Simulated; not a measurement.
## Decaying states in the gap of NaLuSO

Wanted: the relaxed cell of NaLuSO, its band edges and its decay constants. It is built by putting S for part of the O in the NaLuO2 structure of space group I4_1/amd, with the volume rescaled by atomic radii. The parent structure comes from the Materials Project.

Main program and level: unnamed code; PBE DFT, plane waves, PAW files, in the first sound run; inputs show where later runs differ.

The structure was built from a prototype and need not be the compound's stable phase.

## 1. Starting point

The structure is orthorhombic, space group Imma (No. 74). Conventional cell: a = 4.699 Å, b = 4.699 Å, c = 10.490 Å, α = 90.00°, β = 90.00°, γ = 90.00°. Na has 3 S at 2.37 to 2.94 Å and 3 O at 2.37 to 2.94 Å nearest. Lu has 3 S at 2.31 to 2.37 Å and 3 O at 2.31 to 2.37 Å nearest. O has 3 Lu at 2.31 to 2.37 Å and 3 Na at 2.37 to 2.94 Å nearest. S has 3 Lu at 2.31 to 2.37 Å and 3 Na at 2.37 to 2.94 Å nearest. It derives from NaLuO2. S for part of the O in the NaLuO2 structure of space group I4_1/amd. Farther neighbours and most contacts between anions are not listed.

## 2. Cell and atoms at rest

The substituted atoms don't fit the parent's cell, so cell and atoms relax together. A small smearing keeps the run stable in case the gap closes on the way.

The input, input.yaml:

```yaml
crystal:
  lattice:
    - [-2.3494274415, 2.3494274415, 5.244761663]
    - [2.3494274415, -2.3494274415, 5.244761663]
    - [2.3494274415, 2.3494274415, -5.244761663]
  atoms:
    - { symbol: Na, position: [0.25, 0.75, 0.5] }
    - { symbol: Na, position: [0.5, 0.5, 0.0] }
    - { symbol: Lu, position: [0.75, 0.25, 0.5] }
    - { symbol: Lu, position: [0.0, 0.0, 0.0] }
    - { symbol: O, position: [0.970171, 0.470171, 0.5] }
    - { symbol: O, position: [0.779829, 0.779829, 0.0] }
    - { symbol: S, position: [0.220171, 0.220171, 0.0] }
    - { symbol: S, position: [0.529829, 0.029829, 0.5] }
kpoints:
  mp_grid: { grid: [6, 6, 6] }
scf:
  occupations: { method: gaussian, width: 0.03 }
hamiltonian:
  xc: pbe
output:
  forces: true
  stress: true
relax:
  f_tol: 0.02
  max_steps: 60
  cell: {}
```

Run with:

```console
$ dft run input.yaml --threads 2 --pin off --max-ram 4096MiB --backend cpu --events-out ev --progress --plain --runs-dir out
```

Numbers of over 12 decimals in the logs are rounded to 6 here.

The log of the run:

```text
Engine: dft, x86_64-unknown-linux-gnu
Pseudopotentials: kind: paw
Pseudopotential: Na, paw, valence charge 9, recommended cutoff 420 eV (normal), Na.paw
Pseudopotential: Lu, paw, valence charge 25, recommended cutoff 420 eV (normal), Lu.paw
Pseudopotential: O, paw, valence charge 6, recommended cutoff 420 eV (normal), O.paw
Pseudopotential: S, paw, valence charge 6, recommended cutoff 420 eV (normal), S.paw
Functional definition: PBE
  parameter kappa = 0.804
  parameter beta = 0.066725
  exchange = pbe_x(kappa = kappa, mu = beta*pi^2/3)
  correlation = pbe_c(beta = beta)
Crystal: 8 atoms, lattice volume = 115.800 Å³
Basis set: ecut = 420 eV, 2273 PW (Γ), exchange–correlation on 90×90×90 points (8 copies of the dense FFT grid, shifted against one another)
Bands: 56, of which v1, the nominal top of the filled ones, is band 46 counted from 1 (45 counted from 0)
Symmetry: 8 space group operations
Space group: Imma (ITA 74), of the structure as read, at distance tolerance 4.9e-5 Å
k-points: 46 of 216
Non-local potential: Na, projectors of the file, l = 0: 3, l = 1: 2, l = 2: 1
Non-local potential: Lu, projectors of the file, l = 0: 3, l = 1: 2, l = 2: 2, l = 3: 3
Non-local potential: O, projectors of the file, l = 0: 2, l = 1: 2, l = 2: 1
Non-local potential: S, projectors of the file, l = 0: 2, l = 1: 2, l = 2: 2
PAW form: soft (Blöchl's): semilocal exchange-correlation on the pseudo side does not see the compensation charge
PAW one-centre angular grid: Na, 110 points (default); XC on 64 Gauss nodes
PAW one-centre angular grid: Lu, 590 points (default); XC on 64 Gauss nodes
PAW one-centre angular grid: O, 110 points (default); XC on 64 Gauss nodes
PAW one-centre angular grid: S, 110 points (default); XC on 64 Gauss nodes
Initial density: superposition of atomic densities (neutral atoms: chi_scale 0, normalization atom), corrected by the library's trained network
Initial wavefunctions: pseudopotential atomic-orbital guess
Functional: x = pbe(κ = 0.804, μ = 0.219515), c = pbe(β = 0.066725)
SCF iter   1: F=—  HF=-35385.274103 eV  |F-HF|=—  |Δ(HF+E_count)|=         —  Δρ=2.93e-3  dr2=7.36e-3  ethr=1.77e-3  ⟨swp⟩=7.3  Hψ=11716  notcnv=0  defer=9
preconditioner: auto → Resta (q_TF=auto, 2.626 Å⁻¹)  ε∞=5.2  [insulator: Δε(μ)=1.935 eV  Ē_g=15.511 eV  σ=0.030 eV  W_gap=1.00  n_scr=32 (ndim 8)  ℏωp=31.6 eV  f_vac=0.030  D(μ)=0.00/eV (n_scr^D=0)  ε∞_Penn≈5.2]
SCF iter   2: F=—  HF=-35385.262588 eV  |F-HF|=—  |Δ(HF+E_count)|=   1.15e-2  Δρ=1.42e-3  dr2=1.70e-3  ethr=8.00e-6  ⟨swp⟩=3.0  Hψ=7762  notcnv=0  defer=168
SCF iter   3: F=—  HF=-35385.262200 eV  |F-HF|=—  |Δ(HF+E_count)|=   3.88e-4  Δρ=1.03e-3  dr2=1.12e-3  ethr=1.85e-6  ⟨swp⟩=3.0  Hψ=5037  notcnv=0  defer=168
SCF iter   4: F=—  HF=-35385.262354 eV  |F-HF|=—  |Δ(HF+E_count)|=   1.54e-4  Δρ=3.27e-4  dr2=1.65e-4  ethr=1.22e-6  ⟨swp⟩=2.1  Hψ=4288  notcnv=0  defer=168
SCF iter   5: F=—  HF=-35385.262432 eV  |F-HF|=—  |Δ(HF+E_count)|=   7.76e-5  Δρ=1.65e-4  dr2=4.02e-5  ethr=1.80e-7  ⟨swp⟩=2.0  Hψ=4400  notcnv=0  defer=168
SCF iter   6: F=—  HF=-35385.262436 eV  |F-HF|=—  |Δ(HF+E_count)|=   3.88e-6  Δρ=1.54e-4  dr2=2.57e-5  ethr=4.37e-8  ⟨swp⟩=2.0  Hψ=4168  notcnv=0  defer=168
SCF iter   7: F=—  HF=-35385.262432 eV  |F-HF|=—  |Δ(HF+E_count)|=   3.55e-6  Δρ=2.23e-5  dr2=5.54e-7  ethr=2.80e-8  ⟨swp⟩=2.0  Hψ=3952  notcnv=0  defer=168
SCF iter   8: F=—  HF=-35385.262433 eV  |F-HF|=—  |Δ(HF+E_count)|=   4.22e-7  Δρ=8.66e-6  dr2=9.91e-8  ethr=1.09e-10  ⟨swp⟩=4.9  Hψ=16080  notcnv=0
SCF iter   9: F=-35385.262433 eV  HF=-35385.262433 eV  |F-HF|=1.74e-8  |Δ(HF+E_count)|=   2.72e-8  Δρ=3.50e-6  dr2=1.26e-8  ethr=1.08e-10  ⟨swp⟩=6.1  Hψ=12898  notcnv=0
SCF 1 converged in 9 iterations: F = -35385.262433 eV  dr2 = 1.26e-8
  greatest PAW one-centre occupation: 0.999 electrons in one spin orbital (limit 2), on the Na atom at site 1 (counted from 0), in its partial waves of l = 0
relax step   1: F+E_penalty+E_count = -35385.26243267 eV  Δ(F+E_penalty+E_count) = +0.000e0 eV  max|allowed force component| = 5.239e0 eV/Å  Δτ_max = 0.0000 Å  P = +28.126 GPa  Ω = 115.800 Å³  (9 SCF iters, dr2 threshold 1.00e-7 eV, accepted)
Crystal: 8 atoms, lattice volume = 125.826 Å³
Basis set: ecut = 420 eV, 2467 PW (Γ), exchange–correlation on 90×90×90 points (8 copies of the dense FFT grid, shifted against one another)
Initial density: handed on by an earlier stage of this run
Initial wavefunctions: those handed on with the density
iter 1 solved again at ethr=1.18e-3 eV; its pass at ethr=3.10e-3 eV (dr2=1.08e0 eV) is discarded
SCF iter   1: F=—  HF=-35388.069772 eV  |F-HF|=—  |Δ(HF+E_count)|=         —  Δρ=2.11e-2  dr2=1.07e0  ethr=1.18e-3  ⟨swp⟩=2.0  Hψ=18543  notcnv=0
preconditioner: auto → Resta (q_TF=auto, 2.590 Å⁻¹)  ε∞=4.8  [insulator: Δε(μ)=2.538 eV  Ē_g=15.464 eV  σ=0.030 eV  W_gap=1.00  n_scr=34 (ndim 8)  ℏωp=30.3 eV  f_vac=0.048  D(μ)=0.00/eV (n_scr^D=0)  ε∞_Penn≈4.8]
SCF iter   2: F=—  HF=-35387.821250 eV  |F-HF|=—  |Δ(HF+E_count)|=   2.49e-1  Δρ=8.10e-3  dr2=1.48e-1  ethr=1.17e-3  ⟨swp⟩=5.3  Hψ=5791  notcnv=0
SCF iter   3: F=—  HF=-35387.782634 eV  |F-HF|=—  |Δ(HF+E_count)|=   3.86e-2  Δρ=4.34e-3  dr2=2.16e-2  ethr=1.61e-4  ⟨swp⟩=5.0  Hψ=6818  notcnv=0  defer=129
SCF iter   4: F=—  HF=-35387.779293 eV  |F-HF|=—  |Δ(HF+E_count)|=   3.34e-3  Δρ=2.22e-3  dr2=5.08e-3  ethr=2.35e-5  ⟨swp⟩=3.5  Hψ=6557  notcnv=0  defer=148
SCF iter   5: F=—  HF=-35387.778451 eV  |F-HF|=—  |Δ(HF+E_count)|=   8.42e-4  Δρ=1.36e-3  dr2=2.05e-3  ethr=5.53e-6  ⟨swp⟩=3.0  Hψ=7002  notcnv=0  defer=148
SCF iter   6: F=—  HF=-35387.777666 eV  |F-HF|=—  |Δ(HF+E_count)|=   7.85e-4  Δρ=3.66e-4  dr2=2.22e-4  ethr=2.22e-6  ⟨swp⟩=3.6  Hψ=6392  notcnv=0  defer=148
SCF iter   7: F=—  HF=-35387.777686 eV  |F-HF|=—  |Δ(HF+E_count)|=   1.99e-5  Δρ=1.09e-4  dr2=2.93e-5  ethr=2.41e-7  ⟨swp⟩=2.7  Hψ=5796  notcnv=0  defer=148
SCF iter   8: F=—  HF=-35387.777687 eV  |F-HF|=—  |Δ(HF+E_count)|=   7.66e-7  Δρ=5.38e-5  dr2=3.18e-6  ethr=3.18e-8  ⟨swp⟩=3.0  Hψ=5483  notcnv=0  defer=148
SCF iter   9: F=-35387.777687 eV  HF=-35387.777687 eV  |F-HF|=8.98e-8  |Δ(HF+E_count)|=   3.10e-7  Δρ=1.21e-5  dr2=1.85e-7  ethr=8.70e-10  ⟨swp⟩=7.9  Hψ=16388  notcnv=0
SCF 2 converged in 9 iterations: F = -35387.777687 eV  dr2 = 1.85e-7
relax step   2: F+E_penalty+E_count = -35387.77768716 eV  Δ(F+E_penalty+E_count) = -2.515e0 eV  max|allowed force component| = 1.830e0 eV/Å  Δτ_max = 0.1169 Å  P = +11.930 GPa  Ω = 125.826 Å³  energy of the carried Pulay correction = -1.495e-2 eV  (9 SCF iters, dr2 threshold 8.00e-7 eV, accepted)
Crystal: 8 atoms, lattice volume = 137.535 Å³
[...]
relax step   7: F+E_penalty+E_count = -35388.78895857 eV  Δ(F+E_penalty+E_count) = -1.705e-2 eV  max|allowed force component| = 2.567e-1 eV/Å  Δτ_max = 0.1473 Å  P = -0.533 GPa  Ω = 146.997 Å³  energy of the carried Pulay correction = -4.279e-2 eV  (8 SCF iters, dr2 threshold 8.00e-7 eV, accepted)
relax step   8: F+E_penalty+E_count = -35388.81010521 eV  Δ(F+E_penalty+E_count) = -2.115e-2 eV  max|allowed force component| = 8.333e-2 eV/Å  Δτ_max = 0.0487 Å  P = +0.236 GPa  Ω = 145.048 Å³  energy of the carried Pulay correction = -4.041e-2 eV  (7 SCF iters, dr2 threshold 8.00e-7 eV, accepted)
relax step   9: F+E_penalty+E_count = -35388.81240567 eV  Δ(F+E_penalty+E_count) = -2.300e-3 eV  max|allowed force component| = 2.021e-2 eV/Å  Δτ_max = 0.0079 Å  P = -0.060 GPa  Ω = 145.394 Å³  energy of the carried Pulay correction = -4.084e-2 eV  (6 SCF iters, dr2 threshold 8.00e-7 eV, accepted)
relax step  10: F+E_penalty+E_count = -35388.81267017 eV  Δ(F+E_penalty+E_count) = -2.645e-4 eV  max|allowed force component| = 2.686e-3 eV/Å  Δτ_max = 0.0028 Å  P = +0.020 GPa  Ω = 145.251 Å³  energy of the carried Pulay correction = -4.066e-2 eV  (6 SCF iters, dr2 threshold 4.16e-8 eV, accepted)
relax step  11: F+E_penalty+E_count = -35388.97956883 eV  Δ(F+E_penalty+E_count) = -1.669e-1 eV  max|allowed force component| = 2.384e-2 eV/Å  Δτ_max = 0.0000 Å  P = +1.411 GPa  Ω = 145.251 Å³  stress off target by 1.86e0 GPa  SCF on the basis re-selected at this cell (its energy is not comparable with the rows above)  (9 SCF iters)
relax step  12: F+E_penalty+E_count = -35388.99490368 eV  Δ(F+E_penalty+E_count) = -1.533e-2 eV  max|allowed force component| = 7.064e-2 eV/Å  Δτ_max = 0.0380 Å  P = +0.018 GPa  Ω = 148.271 Å³  energy of the carried Pulay correction = -4.366e-3 eV  (8 SCF iters, dr2 threshold 8.00e-7 eV, accepted)
relax step  13: F+E_penalty+E_count = -35388.99291943 eV  Δ(F+E_penalty+E_count) = +1.984e-3 eV  max|allowed force component| = 1.346e-1 eV/Å  Δτ_max = 0.0188 Å  P = +0.005 GPa  Ω = 148.549 Å³  energy of the carried Pulay correction = -4.887e-3 eV  (8 SCF iters, dr2 threshold 3.12e-7 eV, rejected (line search))
relax step  14: F+E_penalty+E_count = -35388.99649354 eV  Δ(F+E_penalty+E_count) = -1.590e-3 eV  max|allowed force component| = 2.143e-3 eV/Å  Δτ_max = 0.0077 Å  P = +0.013 GPa  Ω = 148.408 Å³  energy of the carried Pulay correction = -4.617e-3 eV  (11 SCF iters, accepted)
relax step  15: F+E_penalty+E_count = -35388.99645212 eV  Δ(F+E_penalty+E_count) = +4.142e-5 eV  max|allowed force component| = 1.373e-3 eV/Å  Δτ_max = 0.0018 Å  P = +0.001 GPa  Ω = 148.441 Å³  energy of the carried Pulay correction = -4.675e-3 eV  (6 SCF iters, dr2 threshold 6.62e-9 eV, accepted)
relax step  16: F+E_penalty+E_count = -35389.00166141 eV  Δ(F+E_penalty+E_count) = -5.209e-3 eV  max|allowed force component| = 2.109e-3 eV/Å  Δτ_max = 0.0000 Å  P = +0.016 GPa  Ω = 148.441 Å³  stress off target by 5.76e-2 GPa  SCF on the basis re-selected at this cell (its energy is not comparable with the rows above)  (8 SCF iters)
relax step  17: F+E_penalty+E_count = -35389.00160439 eV  Δ(F+E_penalty+E_count) = +5.701e-5 eV  max|allowed force component| = 5.565e-4 eV/Å  Δτ_max = 0.0018 Å  P = -0.001 GPa  Ω = 148.492 Å³  energy of the carried Pulay correction = -8.848e-5 eV  (6 SCF iters, dr2 threshold 8.29e-9 eV, accepted)
iter 1 solved again at ethr=2.81e-8 eV; its pass at ethr=3.10e-3 eV (dr2=2.58e-5 eV) is discarded
SCF iter   1: F=—  HF=-35389.001510 eV  |F-HF|=—  |Δ(HF+E_count)|=         —  Δρ=7.41e-5  dr2=1.86e-7  ethr=2.81e-8  ⟨swp⟩=4.3  Hψ=21140  notcnv=0
SCF iter   2: F=—  HF=-35389.001705 eV  |F-HF|=—  |Δ(HF+E_count)|=   1.95e-4  Δρ=3.75e-5  dr2=4.80e-8  ethr=2.02e-10  ⟨swp⟩=2.1  Hψ=4738  notcnv=0
SCF iter   3: F=—  HF=-35389.001765 eV  |F-HF|=—  |Δ(HF+E_count)|=   6.02e-5  Δρ=2.51e-6  dr2=2.41e-9  ethr=5.22e-11  ⟨swp⟩=2.0  Hψ=4331  notcnv=0
SCF iter   4: F=—  HF=-35389.001765 eV  |F-HF|=—  |Δ(HF+E_count)|=   2.19e-7  Δρ=6.98e-7  dr2=8.56e-10  ethr=2.62e-12  ⟨swp⟩=2.0  Hψ=4682  notcnv=0
SCF iter   5: F=—  HF=-35389.001765 eV  |F-HF|=—  |Δ(HF+E_count)|=  1.89e-10  Δρ=4.16e-7  dr2=3.73e-10  ethr=1.00e-12  ⟨swp⟩=2.0  Hψ=4042  notcnv=0
SCF iter   6: F=—  HF=-35389.001765 eV  |F-HF|=—  |Δ(HF+E_count)|=  9.31e-10  Δρ=2.55e-7  dr2=1.38e-10  ethr=1.00e-12  ⟨swp⟩=2.0  Hψ=3584  notcnv=0
SCF iter   7: F=-35389.001765 eV  HF=-35389.001765 eV  |F-HF|=3.64e-11  |Δ(HF+E_count)|=  1.16e-10  Δρ=1.22e-7  dr2=2.02e-11  ethr=1.00e-12  ⟨swp⟩=5.8  Hψ=11141  notcnv=0
SCF 18 converged in 7 iterations: F = -35389.001765 eV  dr2 = 2.02e-11
relax step  18: F+E_penalty+E_count = -35389.00176521 eV  Δ(F+E_penalty+E_count) = -1.608e-4 eV  max|allowed force component| = 5.981e-4 eV/Å  Δτ_max = 0.0000 Å  P = -0.001 GPa  Ω = 148.492 Å³  stress off target by 4.20e-3 GPa  SCF on the basis re-selected at this cell (its energy is not comparable with the rows above)  (7 SCF iters)
basis re-selected at this cell: Δ(F+E_penalty+E_count) = -1.608e-4 eV, ΔP = +0.000 GPa vs the last step (what re-selecting the basis moved, of the pressure what is left beyond the Pulay correction that the steps carried, after the strain that the cell walked since its last selection, with what the two solves' SCF thresholds leave and, on support functions, any second-order correction that the steps lacked; it is no m [...]
SCF converged after 7 iterations
Free energy (F): -35389.001765 eV
Harris-Foulkes:  -35389.001765 eV  (|F-HF|=3.64e-11)
Internal energy: -35389.001765 eV  (E = F + TS)
E sigma→0 (E₀):  -35389.001765 eV
Fermi energy:    8.814081 eV
--- Per-component energies (eV) ---
  E_band       = -554.858322
  E_kinetic    = 1644.305835
  E_local      = -19400.599793  (includes V_loc(G=0)·N_el)
  E_nonlocal   = 1536.068673
  E_hartree    = 8051.343536
  E_xc         = -861.026361
  E_vxc        = -986.260345  (∫ρ·V_xc dr)
  E_paw        = -16789.462216  (= ΣΔE_a)
  E_vpaw       = 548.935315  (= ΣTr[D̂ρ^β])
  E_aug_tail   = 0.004904  (compensation charges beyond the density's cutoff)
  E_ewald      = -9569.636343
  E_smearing   = -0.000000  (= −TS)
  E_closure    = -0.000000  (closes the sum)
  Σ components = -35389.001765   (vs F -35389.001765, Δ=0.00e0)
--- Forces (eV/Å), atoms counted from 1 ---
  atom   1  Na     0.00000000    -0.00000000     0.00050930
  atom   2  Na    -0.00000000     0.00000000    -0.00050930
  atom   3  Lu     0.00000000     0.00000000    -0.00059813
  atom   4  Lu    -0.00000000    -0.00000000     0.00059813
  atom   5  O     -0.00000000     0.00000000     0.00002357
  atom   6  O      0.00000000    -0.00000000    -0.00002357
  atom   7  S      0.00000000     0.00000000     0.00044219
  atom   8  S     -0.00000000    -0.00000000    -0.00044219
  max |Σ_I F_I| component: 1.73e-18 eV/Å
--- Stress (GPa, compression-positive) ---
       -0.004199      -0.000000       0.000000
       -0.000000       0.001449      -0.000000
        0.000000      -0.000000      -0.000350
  P = ⅓ Tr σ = -0.0010 GPa (-0.010 kbar)
--- Relaxed structure (15 steps of the walk, 14 accepted, 3 SCFs on fresh bases) ---
  F+E_penalty+E_count = -35389.00176521 eV   max|allowed force component| = 5.981e-4 eV/Å   (the final SCF, on the basis selected at the relaxed cell)
  cell:  # Å, volume = 148.4924 Å³
    - [-2.337825, 2.652415, 5.986744]
    - [2.337825, -2.652415, 5.986744]
    - [2.337825, 2.652415, -5.986744]
  atoms:
    - { symbol: Na, position: [0.289653, 0.789653, 0.500000] }
    - { symbol: Na, position: [0.460347, 0.460347, 0] }
    - { symbol: Lu, position: [0.768643, 0.268643, 0.500000] }
    - { symbol: Lu, position: [-0.018643, -0.018643, 0] }
    - { symbol: O, position: [0.946612, 0.446612, 0.5] }
    - { symbol: O, position: [0.803388, 0.803388, 0] }
    - { symbol: S, position: [0.217674, 0.217674, 0] }
    - { symbol: S, position: [0.532326, 0.032326, 0.5] }
```

It took 2 min on 2 threads of Intel Xeon 6975P-C (Granite Rapids), shared host; peak memory 0.71 GiB; 3.9 min of CPU time.

Relaxation path:

```csv
step,energy less that of the first step (eV),largest force component (eV/Å),pressure (GPa),volume (Å³)
1,0.0000,5.2386,28.13,115.80
2,-2.5153,1.8296,11.93,125.83
3,-3.2678,1.0987,4.97,137.54
4,-3.4455,0.2543,0.09,142.56
5,-3.4755,0.0810,-0.10,143.48
6,-3.5095,0.2679,0.12,145.11
7,-3.5265,0.2567,-0.53,147.00
8,-3.5477,0.0833,0.24,145.05
9,-3.5500,0.0202,-0.06,145.39
10,-3.5502,0.0027,0.02,145.25
11*,-3.7171,0.0238,1.41,145.25
12,-3.7325,0.0706,0.02,148.27
13,-3.7305,0.1346,0.01,148.55
14,-3.7341,0.0021,0.01,148.41
15,-3.7340,0.0014,0.00,148.44
16*,-3.7392,0.0021,0.02,148.44
17,-3.7392,0.0006,0.00,148.49
18*,-3.7393,0.0006,0.00,148.49
```

Relaxation steps marked * repeat the geometry before them on a plane-wave basis chosen anew for their cell, so energy and pressure can jump there. Relaxation step 13 was tried and not accepted.

The run keeps the 8 symmetry operations that it works with, so distortions that break them were not tested.

```csv
cell as run,before,after,change
a (Å),6.209,6.953,+12.0 %
b (Å),6.209,6.953,+12.0 %
c (Å),6.209,6.953,+12.0 %
α (°),135.53,140.70,+3.8 %
β (°),135.53,135.15,-0.3 %
γ (°),64.71,61.13,-5.5 %
volume (Å³/atom),14.48,18.56,+28.2 %
```

The atoms that moved most (Å, as changes of fractional coordinates times the final cell):

```csv
atom,dx,dy,dz,length
Na2,0.000,0.000,-0.475,0.475
Na1,0.000,0.000,0.475,0.475
O6,0.000,0.000,0.282,0.282
O5,0.000,0.000,-0.282,0.282
Lu3,0.000,0.000,0.223,0.223
Lu4,0.000,0.000,-0.223,0.223
S7,0.000,0.000,-0.030,0.030
S8,0.000,0.000,0.030,0.030
```

Numbers from this step:

```
free energy  : -35389.0018 eV
Fermi energy : 8.814 eV
pressure     : -0.001033 GPa
```

The largest force component on a free atom ends at 6.0e-4 eV/Å.

(Continued in part 2 of 2.)

[Logs are printed without paths, hosts, clocks, repeated set-up lines and the standing remarks that a program may print on its own settings, such as how far it seeks lower states.]

[Hosts, paths, dates, database ids (printed as entryN), source tags and the programs' standing remarks are cut or masked in the printed files.]
